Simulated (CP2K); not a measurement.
Two runs for the F K edge of ethyl trifluoroacetate. Run A: CP2K XAS_TDP, all-electron GAPW, PBEh(45%), aug-cc-pVDZ, TDA, no relativity. Run B differs in one setting.

First lines with a strength over 0.0015. A:

| atom | energy (eV) | states | strength, one atom |
| --- | --- | --- | --- |
| F7 (bonded to C), 2 alike | 683.25 | 1 | 0.0238 |
|  | 685.39 | 1 | 0.0156 |
|  | 685.76 | 1 | 0.0064 |
|  | 686.42 | 1 | 0.0023 |
|  | 686.65 | 1 | 0.0056 |

B:

| atom | energy (eV) | states | strength, one atom |
| --- | --- | --- | --- |
| F7 (bonded to C), 2 alike | 689.74 | 1 | 0.0236 |
|  | 691.88 | 1 | 0.0155 |
|  | 692.24 | 1 | 0.0063 |
|  | 692.91 | 1 | 0.0022 |
|  | 693.14 | 1 | 0.0056 |

Question: Which was it: scalar relativity switched on, the basis, the functional, GW2X switched on?

GW2X switched on. GW2X shifts an atom's lines together and keeps their spacings. Against PBEh(45%) in aug-cc-pVDZ, the leading line moves by +6.49 eV, to 689.74 eV.

What the underlying runs cost (CP2K, core-level spectrum, PBEh(45%), all-electron, C4H5F3O2, 14 atoms, basis aug-cc-pVDZ): 2 runs, 51 s to 2.6 min each, on 2 threads of Arm Neoverse V1, shared host.

[Hosts, paths, dates, database ids (printed as entryN), source tags and the programs' standing remarks are cut or masked in the printed files.]
